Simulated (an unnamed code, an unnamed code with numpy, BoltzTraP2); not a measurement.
# Ba2SeO (invented, CuAu-ordered zincblende type): band edges, effective masses and transport, part 3 of 4

How do electrons and holes move in Ba2SeO (invented, CuAu-ordered zincblende type)? Find the band edges, their curvature and the transport coefficients against doping.

unnamed code; DFT PBE, scalar-relativistic, plane waves, PAW.

So far, gap on the ground-state mesh (eV): step 2 (a first look on a coarse mesh) 1.45; step 3 (rough relaxation) 1.78; step 4 (relaxing the structure) 1.83; step 5 (tight relaxation) 1.84; step 9 (effective masses) 1.84.

**10. Boltzmann transport at constant relaxation time**

Boltzmann transport with one relaxation time: doping only moves the chemical potential, and τ drops out of the Seebeck and Hall coefficients.

This step: DFT PBE, scalar-relativistic, plane waves, PAW (unnamed code with numpy post-processing).

This step gave:

```yaml
hole_density_of_states_mass_at_300_k: 3.37 m_e, all valleys
electron_density_of_states_mass_at_300_k: 0.429 m_e, all valleys; rough where light
gap_used: 1.843 eV
```

Rigid bands, constant relaxation time; rows that the mesh does not resolve are left out; y agrees with x. Transport, by row, the first 40 of 48 rows:

```csv
T (K),"doping (cm^-3, + holes)",mu - E_VBM (eV),S x (uV/K),S z (uV/K),sigma/tau x (1/(Ω m s)),sigma/tau z (1/(Ω m s)),kappa_e/tau x (W/(m K s)),kappa_e/tau z (W/(m K s)),S² sigma/tau x (W/(m K² s)),S² sigma/tau z (W/(m K² s)),"R_H, B along z (cm³/C)",Lorenz number (1e-8 V²/K²),conductivity mass (m_e),minority/majority carriers,mean S with tau ~ 1/DOS (uV/K)
300,-1.00e21,2.436,-15,-20.4,2.42e19,5.63e19,1.76e14,4.10e14,5.43e9,2.33e10,-0.00627,2.43,0.807,1.90e-42,0.8
300,-3.00e20,2.163,-30,-35.9,1.11e19,2.09e19,7.91e13,1.50e14,1.00e10,2.69e10,-0.0206,2.39,0.588,2.40e-37,-10
300,-1.00e20,2.009,-59.6,-64.4,4.59e18,7.74e18,3.11e13,5.34e13,1.63e10,3.21e10,-0.0624,2.28,0.499,2.70e-34,-32.1
300,-3.00e19,1.915,-118.3,-122.7,1.54e18,2.46e18,9.48e12,1.55e13,2.15e10,3.70e10,-0.208,2.08,0.458,3.60e-32,-80.8
300,-1.00e19,1.864,-194.4,-197.9,5.33e17,8.37e17,3.05e12,4.97e12,2.02e10,3.28e10,-0.625,1.94,0.444,7.50e-31,-150.9
300,-3.00e18,1.825,-290.7,-293.6,1.62e17,2.53e17,8.95e11,1.45e12,1.37e10,2.18e10,-2.08,1.87,0.439,1.20e-29,-243.7
300,-1.00e18,1.794,-383.1,-385.8,5.43e16,8.47e16,2.96e11,4.81e11,7.97e9,1.26e10,-6.26,1.85,0.437,1.10e-28,-334.9
300,-1.00e17,1.733,-580.5,-583.1,5.44e15,8.48e15,2.95e10,4.79e10,1.83e9,2.88e9,-62.6,1.84,0.437,1.20e-26,-531.7
300,1.00e17,0.19,865,857.7,1.26e15,1.30e15,8.36e9,7.96e9,9.41e8,9.53e8,73.4,2.16,2.22,1.20e-26,770.6
300,1.00e18,0.1304,666.6,659.4,1.26e16,1.29e16,8.36e10,7.96e10,5.59e9,5.63e9,7.34,2.16,2.22,1.20e-28,572.3
300,3.00e18,0.1019,572.2,564.9,3.77e16,3.88e16,2.51e11,2.39e11,1.23e10,1.24e10,2.45,2.16,2.22,1.30e-29,477.8
300,1.00e19,0.0705,469.3,461.9,1.25e17,1.29e17,8.34e11,7.94e11,2.76e10,2.75e10,0.735,2.16,2.23,1.20e-30,374.6
300,3.00e19,0.0412,376.9,369.3,3.73e17,3.84e17,2.49e12,2.37e12,5.30e10,5.23e10,0.246,2.17,2.24,1.30e-31,281.5
300,1.00e20,0.0071,280.9,272.4,1.21e18,1.24e18,8.14e12,7.76e12,9.57e10,9.23e10,0.0747,2.18,2.3,1.00e-32,183.1
300,3.00e20,-0.0284,205.1,194.5,3.42e18,3.47e18,2.28e13,2.20e13,1.44e11,1.31e11,0.0257,2.19,2.46,8.60e-34,102.8
300,1.00e21,-0.0762,139.5,128.2,1.01e19,9.63e18,6.07e13,6.15e13,1.96e11,1.58e11,0.00817,2.05,2.84,4.10e-35,46.4
600,-1.00e21,2.427,-30.3,-40.2,2.38e19,5.55e19,3.37e14,7.90e14,2.19e10,8.95e10,-0.00635,2.37,0.82,2.90e-21,1.3
600,-3.00e20,2.152,-60.1,-70.9,1.07e19,2.05e19,1.43e14,2.83e14,3.88e10,1.03e11,-0.021,2.26,0.605,1.90e-18,-23.7
600,-1.00e20,1.993,-111.4,-120.7,4.35e18,7.52e18,5.28e13,9.68e13,5.40e10,1.10e11,-0.0631,2.08,0.521,1.30e-16,-68.5
600,-3.00e19,1.884,-192.5,-200.8,1.42e18,2.36e18,1.59e13,2.83e13,5.28e10,9.52e10,-0.21,1.92,0.487,3.50e-15,-144.1
600,-1.00e19,1.812,-279.4,-287.3,4.89e17,7.99e17,5.27e12,9.28e12,3.82e10,6.59e10,-0.631,1.86,0.476,4.20e-14,-228.6
600,-3.00e18,1.744,-380.3,-387.9,1.48e17,2.41e17,1.57e12,2.76e12,2.14e10,3.63e10,-2.1,1.83,0.472,5.20e-13,-328.4
600,-1.00e18,1.686,-474.1,-481.7,4.95e16,8.04e16,5.23e11,9.20e11,1.11e10,1.87e10,-6.31,1.83,0.471,4.80e-12,-421.9
600,-1.00e17,1.566,-672.1,-679.7,4.96e15,8.05e15,5.23e10,9.19e10,2.24e9,3.72e9,-63.1,1.82,0.47,4.90e-10,-619.8
600,1.00e17,0.4575,986.7,981.2,9.08e14,8.82e14,8.64e9,8.11e9,8.84e8,8.49e8,88.3,1.57,3.13,4.90e-10,889.4
600,1.00e18,0.3384,788.3,782.8,9.08e15,8.82e15,8.64e10,8.11e10,5.64e9,5.40e9,8.83,1.57,3.13,4.90e-12,691
600,3.00e18,0.2816,693.7,688.2,2.72e16,2.64e16,2.59e11,2.43e11,1.31e10,1.25e10,2.94,1.57,3.14,5.40e-13,596.4
600,1.00e19,0.2192,590.1,584.6,9.07e16,8.80e16,8.63e11,8.09e11,3.16e10,3.01e10,0.883,1.57,3.14,4.90e-14,492.8
600,3.00e19,0.1621,495.8,490.4,2.71e17,2.63e17,2.58e12,2.42e12,6.67e10,6.33e10,0.295,1.57,3.15,5.40e-15,398.8
600,1.00e20,0.0987,393.5,388.2,8.97e17,8.69e17,8.51e12,7.96e12,1.39e11,1.31e11,0.0888,1.56,3.18,4.80e-16,297.1
600,3.00e20,0.0388,302.3,297.4,2.63e18,2.54e18,2.48e13,2.31e13,2.40e11,2.24e11,0.0299,1.55,3.25,5.00e-17,208.3
600,1.00e21,-0.0334,207.5,204.3,8.22e18,7.82e18,7.68e13,6.96e13,3.54e11,3.27e11,0.00923,1.53,3.48,3.70e-18,123.2
900,-1.00e21,2.411,-45.8,-59.4,2.30e19,5.39e19,4.64e14,1.10e15,4.84e10,1.90e11,-0.00651,2.25,0.846,5.10e-14,0.1
900,-3.00e20,2.133,-88.9,-103.6,1.02e19,1.99e19,1.89e14,3.94e14,8.04e10,2.14e11,-0.0215,2.13,0.63,6.10e-12,-40.9
900,-1.00e20,1.964,-152.9,-166.4,4.03e18,7.22e18,6.82e13,1.35e14,9.43e10,2.00e11,-0.0642,1.97,0.553,1.60e-10,-101.4
900,-3.00e19,1.835,-242.6,-255.2,1.30e18,2.25e18,2.08e13,4.01e13,7.67e10,1.47e11,-0.214,1.87,0.522,2.90e-9,-188.5
900,-1.00e19,1.738,-332.8,-345,4.44e17,7.59e17,6.93e12,1.33e13,4.92e10,9.04e10,-0.641,1.83,0.513,3.00e-8,-277.7
900,-3.00e18,1.64,-434.9,-447,1.34e17,2.29e17,2.08e12,3.98e12,2.54e10,4.57e10,-2.14,1.82,0.51,3.50e-7,-379.4
900,-1.00e18,1.554,-529.1,-541.2,4.49e16,7.63e16,6.93e11,1.33e12,1.26e10,2.24e10,-6.41,1.81,0.509,3.20e-6,-473.5
900,-1.00e17,1.375,-727.2,-739.3,4.50e15,7.64e15,7.06e10,1.34e11,2.38e9,4.18e9,-64.1,1.84,0.508,3.20e-4,-671.6
```

Mean of the diagonal. Table of Seebeck coefficient by p-type doping:

```csv
p-type doping (cm^-3),300 K (μV/K),600 K (μV/K),900 K (μV/K)
1.0e17,862,985,1031
1.0e18,664,786,838
3.0e18,570,692,744
1.0e19,467,588,640
3.0e19,374,494,546
1.0e20,278,392,442
3.0e20,202,301,349
1.0e21,136,206,248
```

The density of states has structure finer than the step of the table below, so its rows give means over 0.1 eV, whole bins alone (the curve runs from -1.5 to 3.34 eV). Peaks (eV: height): -1.04: 12.9, -0.82: 14.3, -0.58: 13.6, -0.30: 12.8, 3.00: 9.63, 3.04: 9.30.

Table of density of states by energy, zero at the valence-band maximum; means over each step:

energy (eV), density of states (states/eV/cell) and a bar:
```
     -1.4        0.8 ##
     -1.3        4.6 ###########
     -1.2        6.8 ################
     -1.1       10.0 ########################
     -1.0       10.9 ##########################
     -0.9        7.8 ###################
     -0.8       12.4 ##############################
     -0.7       10.4 #########################
     -0.6       12.3 ##############################
     -0.5        9.2 ######################
     -0.4        9.9 ########################
     -0.3       11.6 ############################
     -0.2        8.6 #####################
     -0.1        4.2 ##########
      0.0        0.4 #
      0.1        0.0 
      0.2        0.0 
      0.3        0.0 
      0.4        0.0 
      0.5        0.0 
      0.6        0.0 
      0.7        0.0 
      0.8        0.0 
      0.9        0.0 
      1.0        0.0 
      1.1        0.0 
      1.2        0.0 
      1.3        0.0 
      1.4        0.0 
      1.5        0.0 
      1.6        0.0 
      1.7        0.0 
      1.8        0.0 
      1.9        0.1 
      2.0        0.1 
      2.1        0.2 
      2.2        0.3 #
      2.3        0.4 #
      2.4        0.5 #
      2.5        0.6 #
      2.6        0.8 ##
      2.7        1.1 ###
      2.8        1.6 ####
      2.9        2.7 #######
      3.0        7.1 #################
      3.1        3.2 ########
      3.2        0.8 ##
```

Settings: bands on 12×12×10 points, 1096 star functions (5 a point), sums on 72×72×55; no shift of the gap.

The thermal density-of-states mass of electrons, 0.43 mₑ, agrees with 0.42 mₑ from the curvature and the valley count.

**11. The same bands in BoltzTraP2**

A public code on the same bands checks the own sums.

This step: DFT PBE, scalar-relativistic, plane waves, PAW; rigid bands, constant relaxation time (BoltzTraP2 26.3.1).

Command:

```console
$ btp2 -vv -n 2 interpolate -m 8 -e -0.1 -E 0.1 boltztrap.boltztrap
$ btp2 -vv -n 2 integrate interpolation.bt2 300:1000:300
```

Numbers of over 12 decimals in the logs are rounded to 6 here.

The log of the run:

```text
[... loader messages cut ...]
INFO    │ successfully loaded a VASP calculation
INFO    │ Fermi energy: 0.215860
INFO    │ Number of independent second-order linear response tensors: 2
INFO    │ Nvalence (before BANDANA) = 42.0
INFO    │ BANDANA output
INFO    │ 15 0.126199 0.151305 True
INFO    │ 16 0.131272 0.153074 True
INFO    │ 17 0.147842 0.167004 True
INFO    │ 18 0.149410 0.170059 True
INFO    │ 19 0.158943 0.181995 True
INFO    │ 20 0.166825 0.181995 True
INFO    │ 21 0.249723 0.309321 True
INFO    │ 22 0.301833 0.348848 True
INFO    │ 23 0.315624 0.361848 True
INFO    │ Nvalence (after BANDANA chops off low and high lying bands) = 12.0
INFO    │ there are 168 irreducible k points in the input
INFO    │ 1344 irreducible k points have been requested
INFO    │ 16 unique rotations
INFO    │ 21504 total k points in the sphere
INFO    │ 1608 irreducible k points have been generated
INFO    │ the interpolation took 0.14 s
INFO    │ about to save the results to <dir>
INFO    │ saving the results took 0.0785 s
INFO    │ successfully loaded a BT2 calculation
INFO    │ Fermi energy: 0.215860
INFO    │ sucessfully loaded interpolation.bt2
INFO    │ rebuilding the bands took 0.338 s
INFO    │ computing the DOS took 0.164 s
INFO    │ smoothing the DOS took 0.000499 s
INFO    │ Temperatures: [300. 600. 900.]
INFO    │ Fermi level from DFT: 0.215860
INFO    │ Refined Fermi level: 0.215984
INFO    │ Intrinsic chemical potential for each T: [0.21598389 0.21598389 0.21598389]
INFO    │ Chemical potentials: [0.15259209 0.15306693 0.15354178 0.15401662 0.15449147 0.15496631
INFO    │  ...
INFO    │ computing the FD moments took 0.0814 s
INFO    │ trace output file: interpolation.trace
INFO    │ conductivity/seebeck output file: interpolation.condtens
INFO    │ Hall coefficient output file: interpolation.halltens
INFO    │ JSON output file: interpolation.btj
```

It took 3.7 s on 2 threads of Intel Xeon Platinum 8488C (Sapphire Rapids), shared host; peak memory 0.67 GiB.

(Part 3 of 4 ends here.)

[Launcher and loader lines and one remark on files are left out of these logs.]

[Logs are printed without paths, hosts, clocks, repeated set-up lines and the standing remarks that a program may print on its own settings, such as how far it seeks lower states.]

[Hosts, paths, dates, database ids (printed as entryN), source tags and the programs' standing remarks are cut or masked in the printed files.]
